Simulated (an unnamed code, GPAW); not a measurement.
# 1T-BiTeBr under honeycomb SbBi, AA': converging a work function, part 3 of 3

How do cutoff, mesh, smearing and the dipole layer change the work function of 1T-BiTeBr under honeycomb SbBi, AA'?

GPAW 26.7.0 and the unnamed code; unnamed-code plane waves; layer without images along its normal, relaxation of atoms and in-plane cell, with D3(BJ) dispersion (the session's first sound run).

So far, upper work function (eV): step 3 (the slab's potential) 4.60; step 6 (cutoff 700 eV) 4.60; step 9 (k mesh 14×14) 4.56.

### Step 10. Scheme Fermi-Dirac, smearing 0.3

Level of this step: GPAW, PAW setups; slab in vacuum (GPAW).

Smearing changes the occupations near the Fermi level, and with them the level itself. Smearing helps the SCF of a metal converge, but it blurs occupations at band edges near the Fermi level.

The input, run.py:

```python
import json
import numpy as np
from ase import Atoms
from gpaw import GPAW, PW

slab = Atoms(
    ['Br', 'Bi', 'Te', 'Bi', 'Sb'],
    positions=[
        [2.14612, 1.23906, 8.00000],
        [-0.00000, 0.00000, 9.82153],
        [0.00000, 2.47812, 11.59254],
        [2.14612, 1.23906, 14.27814],
        [-0.00000, 0.00000, 15.92256]],
    cell=[[4.29224, 0.0, 0.0], [-2.14612, 3.71719, -0.0], [0.0, -0.0, 23.9226]],
    pbc=[True, True, False])

slab.calc = GPAW(mode=PW(400), xc='PBE', kpts={'size': (9, 9, 1), 'gamma': True},
                 occupations={'name': 'fermi-dirac', 'width': 0.3}, nbands='160%',
                 convergence={'density': 1e-05}, maxiter=200,
                 poissonsolver={'dipolelayer': 'xy'},
                 symmetry={'tolerance': 1e-3}, txt='slab.txt')
result = {}
energy = slab.get_potential_energy()
fermi = slab.calc.get_fermi_level()
v = slab.calc.get_electrostatic_potential().mean((0, 1)) - fermi
n = slab.calc.get_pseudo_density().mean((0, 1))
L = slab.cell[2, 2]
z = np.arange(len(v)) * L / len(v)
low, high = slab.positions[:, 2].min(), slab.positions[:, 2].max()
below, above = np.interp([low - 5.8, high + 5.8], z, v)
slopes = [np.interp(x, z, np.gradient(v, z)) for x in (low - 5.8, high + 5.8)]
eps = np.array([[slab.calc.get_eigenvalues(k, s) for k in range(len(slab.calc.get_ibz_k_points()))]
                for s in range(slab.calc.get_number_of_spins())]) - fermi
top, bottom = eps[eps < 0].max(), eps[eps > 0].min()
dipole = slab.get_dipole_moment()[2]
print(f'energy {energy:.4f} eV, Fermi level {fermi:.4f} eV, dipole {dipole:.5f} e A')
print(f'potential 5.8 A off the faces, from the Fermi level: lower {below:.4f} eV, upper {above:.4f} eV')
print(f'slope of the potential there: lower {slopes[0]:.5f}, upper {slopes[1]:.5f} eV/A')
print(f'nearest levels on the mesh: {top:.4f} and {bottom:.4f} eV')
print('magnetic moment', round(slab.get_magnetic_moment(), 3))
result.update(energy=energy, fermi=fermi, dipole=dipole, below=below, above=above, slopes=slopes, edges=[top, bottom],
              z=z.tolist(), v=v.tolist(), n=n.tolist(), positions=slab.positions.tolist(),
              forces=slab.get_forces(apply_constraint=False).tolist(), moments=slab.get_magnetic_moments().tolist())
json.dump(result, open('result.json', 'w'))
```

Started as:

```bash
> OMP_NUM_THREADS=1 OPENBLAS_NUM_THREADS=1 python run.py
```

Log:

```text
energy -19.5760 eV, Fermi level -0.2054 eV, dipole 0.05244 e A
potential 5.8 A off the faces, from the Fermi level: lower 5.0459 eV, upper 4.4462 eV
slope of the potential there: lower -0.00001, upper 0.00002 eV/A
nearest levels on the mesh: -0.3221 and 0.1261 eV
magnetic moment 0.0
```

Numbers from this step:

- dipole along the normal: 0.05244 e·Å
- levels nearest the Fermi level on the mesh: -0.3221, 0.1261 eV from the Fermi level
- upper work function: 4.446 eV
- lower work function: 5.046 eV

Table of electrostatic potential energy of an electron (without an applied field's), less the Fermi level, planar mean by z:

z (Å), electrostatic potential energy of an electron (without an applied field's), less the Fermi level, planar mean (eV) and a bar from the least value:
```
      0.0        4.7 ##############################
      0.5        5.0 ##############################
      1.0        5.0 ##############################
      1.5        5.0 ##############################
      2.0        5.0 ##############################
      2.5        5.0 ##############################
      3.0        5.0 ##############################
      3.5        5.0 ##############################
      4.0        5.0 ##############################
      4.5        5.0 ##############################
      5.0        5.0 ##############################
      5.5        5.0 ##############################
      6.0        5.0 ##############################
      6.5        4.7 #############################
      7.0        3.5 ###########################
      7.5       -1.6 ###################
      8.0       -8.8 #######
      8.5       -3.4 ################
      9.0       -2.4 ##################
      9.5      -10.5 ####
     10.0      -13.1 
     10.5       -5.3 #############
     11.0       -5.7 ############
     11.5      -13.2 
     12.0       -7.4 ##########
     12.5        0.3 ######################
     13.0        1.7 ########################
     13.5       -1.6 ###################
     14.0      -10.6 ####
     14.5      -12.0 ##
     15.0       -5.2 #############
     15.5       -7.9 #########
     16.0      -11.9 ##
     16.5       -3.4 ################
     17.0        2.1 #########################
     17.5        3.8 ############################
     18.0        4.3 #############################
     18.5        4.4 #############################
     19.0        4.4 #############################
     19.5        4.4 #############################
     20.0        4.4 #############################
     20.5        4.4 #############################
     21.0        4.4 #############################
     21.5        4.4 #############################
     22.0        4.4 #############################
     22.5        4.4 #############################
     23.0        4.4 #############################
     23.5        4.4 #############################
```

The upper face's work function is 4.446 eV, against 4.600 eV in the first plane-wave PBE run at this geometry.

### Step 11. All levels side by side

Results by setting:

```
no.                               run  upper work function (eV)  lower work function (eV)
  1                                pw                     4.600                     4.989
  2                        cutoff 700                     4.600                     4.989
  3                      k mesh 14×14                     4.560                     4.955
  4  scheme Fermi-Dirac, smearing 0.3                     4.446                     5.046
```

### Step 12. Without the dipole layer

The dipole layer is taken out and the cell repeats along the normal.

run.py, as its differences from that of step 10:

```diff
@@ -14,8 +14,7 @@
     cell=[[4.29224, 0.0, 0.0], [-2.14612, 3.71719, -0.0], [0.0, -0.0, 23.9226]],
-    pbc=[True, True, False])
+    pbc=[True, True, True])
 
 slab.calc = GPAW(mode=PW(400), xc='PBE', kpts={'size': (9, 9, 1), 'gamma': True},
-                 occupations={'name': 'fermi-dirac', 'width': 0.3}, nbands='160%',
+                 occupations={'name': 'fermi-dirac', 'width': 0.05}, nbands='160%',
                  convergence={'density': 1e-05}, maxiter=200,
-                 poissonsolver={'dipolelayer': 'xy'},
                  symmetry={'tolerance': 1e-3}, txt='slab.txt')
```

Log:

```text
energy -19.6401 eV, Fermi level -0.2405 eV, dipole 0.05818 e A
potential 5.8 A off the faces, from the Fermi level: lower 4.8454 eV, upper 4.7232 eV
slope of the potential there: lower 0.02778, upper 0.02781 eV/A
nearest levels on the mesh: -0.2264 and 0.1295 eV
magnetic moment 0.0
```

The run finished. A setting was moved off its sound value on purpose, so it serves as a test and not as the result.

The fault put into the input: no dipole layer on a slab with a dipole, so the vacuum potential tilts and no work function is defined (dipole = false and pbc_z = true).

Side by side:

```
                     quantity  this run  sound run  difference
dipole along the normal (e·Å)  0.058175   0.033819      0.0244
```

The two runs differ clearly in the dipole along the normal: 0.0582 e·Å against 0.0338 e·Å.

### Step 13. Side by side

Results are gathered.

This step: comparison of work functions, dipole (GPAW 26.7.0).

Ladder, by row:

```
   step  code  work function, upper (eV)  work function, lower (eV)  dipole (e Å)
     pw  GPAW                        4.6                      4.989       0.03382
ecut200  GPAW                      4.612                      5.003       0.03433
ecut300  GPAW                      4.608                      4.995       0.03372
ecut700  GPAW                        4.6                      4.989       0.03386
     k3  GPAW                      4.629                      4.994       0.03173
     k5  GPAW                      4.666                      5.092       0.03711
    k14  GPAW                       4.56                      4.955       0.03438
  smear  GPAW                      4.446                      5.046       0.05244
  nodip  GPAW                          -                          -       0.05818
```

### Step 14. A changed run

One more run, with changed settings.

This step: GPAW, PAW setups; slab in vacuum (GPAW 26.7.0).

run.py, as its differences from that of step 12:

```diff
@@ -14,3 +14,3 @@
     cell=[[4.29224, 0.0, 0.0], [-2.14612, 3.71719, -0.0], [0.0, -0.0, 23.9226]],
-    pbc=[True, True, True])
+    pbc=[True, True, False])
 
@@ -18,3 +18,4 @@
                  occupations={'name': 'fermi-dirac', 'width': 0.05}, nbands='160%',
-                 convergence={'density': 1e-05}, maxiter=200,
+                 convergence={'density': 1e-05}, maxiter=50,
+                 poissonsolver={'dipolelayer': 'xy'},
                  symmetry={'tolerance': 1e-3}, txt='slab.txt')
@@ -28,4 +29,4 @@
 low, high = slab.positions[:, 2].min(), slab.positions[:, 2].max()
-below, above = np.interp([low - 5.8, high + 5.8], z, v)
-slopes = [np.interp(x, z, np.gradient(v, z)) for x in (low - 5.8, high + 5.8)]
+below, above = np.interp([low - 1.0, high + 1.0], z, v)
+slopes = [np.interp(x, z, np.gradient(v, z)) for x in (low - 1.0, high + 1.0)]
 eps = np.array([[slab.calc.get_eigenvalues(k, s) for k in range(len(slab.calc.get_ibz_k_points()))]
@@ -35,3 +36,3 @@
 print(f'energy {energy:.4f} eV, Fermi level {fermi:.4f} eV, dipole {dipole:.5f} e A')
-print(f'potential 5.8 A off the faces, from the Fermi level: lower {below:.4f} eV, upper {above:.4f} eV')
+print(f'potential 1.0 A off the faces, from the Fermi level: lower {below:.4f} eV, upper {above:.4f} eV')
 print(f'slope of the potential there: lower {slopes[0]:.5f}, upper {slopes[1]:.5f} eV/A')
```

Log:

```text
energy -19.6396 eV, Fermi level -0.2471 eV, dipole 0.03382 e A
potential 1.0 A off the faces, from the Fermi level: lower 3.4737 eV, upper 1.7311 eV
slope of the potential there: lower -4.84566, upper 7.26096 eV/A
nearest levels on the mesh: -0.2278 and 0.1311 eV
magnetic moment 0.0
```

The run finished. A setting was moved off its sound value on purpose, so it serves as a test and not as the result.

The fault put into the input: the potential probed 1 A off the face (probe = 1.0).

### Step 15. Outcome

```
work function, upper and lower face : 4.600 and 4.989 eV
dipole along the normal             : 0.0338 e Å
```

**Reading.** With plane waves and PBE the work function is 4.60 eV on the upper face and 4.99 eV on the lower. The two faces differ by 0.39 eV, the step that the slab's dipole makes (e p/(ε0 A) gives 0.38 eV), so the dipole layer is needed. The other smearing (Fermi-Dirac of 0.3 eV in place of Fermi-Dirac of 0.05) moves the two faces by -0.15 and 0.057 eV on the same mesh; a mesh is converged only for its smearing. Over the sound runs of the table the upper face's work function spans 4.446 (smear) to 4.600 eV (ecut700). The layers' spacing was relaxed with a D3(BJ) dispersion term, which the later single points do not need. The two layers were forced onto one 1×1 cell, so each is strained from its own lattice constant, in some pairs by much; the numbers describe this forced stack. The densest mesh tried gives 4.560 and 4.955 eV on the two faces, so the base mesh isn't converged. The layer's cell and atoms come from the relaxation; spin-orbit coupling and temperature are left out.

[Logs are printed without paths, hosts, clocks, repeated set-up lines and the standing remarks that a program may print on its own settings, such as how far it seeks lower states.]

[Hosts, paths, dates, database ids (printed as entryN), source tags and the programs' standing remarks are cut or masked in the printed files.]
